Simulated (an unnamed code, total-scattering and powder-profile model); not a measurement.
# Local structure from G(r)

The sample is crystalline TiMn. G(r) = 4πr[ρ(r) − ρ₀] is calculated in real space: each pair gives a Gaussian of variance (Ui + Uj)(1 − δ₂/r² + Qbroad²r²) and weight bi bj/⟨b⟩², damped by exp(−(Qdamp r)²/2) and cut at Qmax. Settings: neutron weights, Uiso Mn 0.0074, Ti 0.0076 Å², Qmax 30 Å⁻¹, Qdamp 0.02 Å⁻¹, Qbroad 0.017 Å⁻¹, δ₂ 1 Å², r up to 20.0 Å.

```text
 1.00  -0.89   1.20  -1.06   1.40  -1.24   1.60  -1.42
 1.80  -1.60   2.00  -1.77   2.20  -1.93   2.40   0.21
 2.60   7.02   2.80   1.19   3.00   4.24   3.20  -1.57
 3.40  -3.00   3.60  -3.17   3.80  -2.32   4.00  -0.62
 4.20   0.88   4.40  -0.38   4.60   1.71   4.80   5.21
 5.00   0.53   5.20  -3.73   5.40   0.77   5.60   2.64
 5.80  -2.02   6.00  -4.68   6.20  -2.38   6.40  -0.30
 6.60   3.19   6.80   6.19   7.00  -0.48   7.20  -0.38
 7.40   0.04   7.60  -3.99   7.80  -0.22   8.00   1.07
 8.20  -1.26   8.40   0.53   8.60  -1.79   8.80   1.39
 9.00   1.89   9.20  -0.70   9.40   1.35   9.60   3.22
 9.80  -1.98  10.00  -3.28  10.20  -2.09  10.40   1.43
10.60  -1.52  10.80   4.43  11.00   1.14  11.20  -3.99
11.40  -0.00  11.60  -0.64  11.80   2.45  12.00   2.54
12.20   1.53  12.40  -3.49  12.60  -3.01  12.80  -0.21
13.00  -1.23  13.20   1.32  13.40   1.85  13.60   2.18
13.80   2.87  14.00  -4.21  14.20  -2.90  14.40   1.48
14.60   3.99  14.80  -1.99  15.00  -3.24  15.20  -0.08
15.40   0.31  15.60  -1.22  15.80   1.10  16.00   5.88
16.20   2.90  16.40  -3.86  16.60  -3.11  16.80  -1.55
17.00  -0.83  17.20   0.16  17.40   1.63  17.60  -1.43
17.80  -2.88  18.00   3.50  18.20   8.21  18.40   1.19
18.60  -3.41  18.80  -3.80  19.00  -1.87  19.20  -2.85
19.40  -2.58  19.60   1.04  19.80   4.20  20.00   5.19
```
(pairs of r in Å and G in Å⁻²)

**Question.** Assign the peaks at low r and give the coordination.

| maximum (Å) | G (Å⁻²) | heaviest pairs near it |
| --- | --- | --- |
| 2.59 | 7.0 | Mn–Ti 2.556 to 2.615 Å, 7 per Mn on average |
| 2.98 | 4.3 | Mn–Mn 2.984 Å, 6 per Mn on average; Ti–Ti 2.991 Å, 6 per Ti on average |
| 4.25 | 1.1 | Mn–Mn 4.269 Å, 6 per Mn on average; Ti–Ti 4.231 Å, 6 per Ti on average |

Weights bi bj/⟨b⟩² an atom pair: Mn–Mn 1.08, Mn–Ti 1.00, Ti–Ti 0.92.

Some elements scatter nearly alike (Mn and Ti), so their split among the neighbours comes from the model, not from G(r).

Below the shortest distance G follows −4πρ₀r with ρ₀ = 0.0706 Å⁻³, a slope of -0.887 Å⁻³. The cut at Qmax adds ripples of period 2π/Qmax = 0.21 Å.

The structure:

Space group P2_13 (no. 198), a = 4.8396 Å.

| site | atom | x | y | z |
| --- | --- | --- | --- | --- |
| 4a | Mn | 0.8494 | 0.6506 | 0.3494 |
| 4a | Ti | 0.1543 | 0.3457 | 0.6543 |

A made-up structure: cell and coordinates come from a PBE relaxation of a made-up starting structure.

Measured cost: 39 s on 4 threads of Intel Xeon 6975P-C (Granite Rapids), shared host (unnamed code, cell relaxation, PBE, spin-polarised, TiMn, 8 atoms, k-mesh 6×6×6, cutoff 420 eV).

[Logs are printed without paths, hosts, clocks, repeated set-up lines and the standing remarks that a program may print on its own settings, such as how far it seeks lower states.]

[A formula made up here can match a known compound.]
